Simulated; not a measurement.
Computed results, one entry a study.

```
DyTi, from a guessed structure to a relaxed one
1.0
     1.57479   -6.00031    0.00000
     1.57479    6.00031    0.00000
     0.00000    0.00000    4.75789
Dy Ti
2 2
Direct
  0.33341 0.66659 0.75000
  0.66659 0.33341 0.25000
  0.05258 0.94742 0.75000
  0.94742 0.05258 0.25000
# method: DFT, PBEsol, plane-wave PAW, default files, scalar-relativistic, ferromagnetic start, cell and ions relaxed at zero pressure (and 1 further level or step)
# program: unnamed code
# settings of one run: cutoff 420 eV, 7×7×7 k-mesh, Fermi-Dirac occupations, smearing width 0.05 eV, collinear spin, starting moments 5 5 1 1 μB
# cost: 2 runs, 6 min in all on 4 threads of Intel Xeon 6975P-C (Granite Rapids), shared host (the runs of this entry)
# notes: In doubt: a part-filled 4f shell, where there is one, can sit in one of many states, so energies may not be the lowest and differences between runs may mislead; derivatives with an open 4f shell can jump between states, which bears on forces and vibrations. The run is spin-polarised, with a total moment of 9.41 μB a cell (absolute 9.78). The program’s warnings: seeded moment not kept. The f shell may be open and has no Hubbard U, so its place in energy and the volume are uncertain. Bands cross the Fermi level, so it is a metal or semimetal at this level. Spin-orbit coupling is left out, which can matter for elements this heavy.
# space group, relaxed: Cmcm
# conventional cell: a = 3.150, b = 12.001, c = 4.758 Å; α = 90.0°, β = 90.0°, γ = 90.0°
# volume per atom: 22.48 Å³ (guess 23.37)
# total moment: 9.41 μB in the cell of 4 atoms
```

[Logs are printed without paths, hosts, clocks, repeated set-up lines and the standing remarks that a program may print on its own settings, such as how far it seeks lower states.]

[Hosts, paths, dates, database ids (printed as entryN), source tags and the programs' standing remarks are cut or masked in the printed files.]
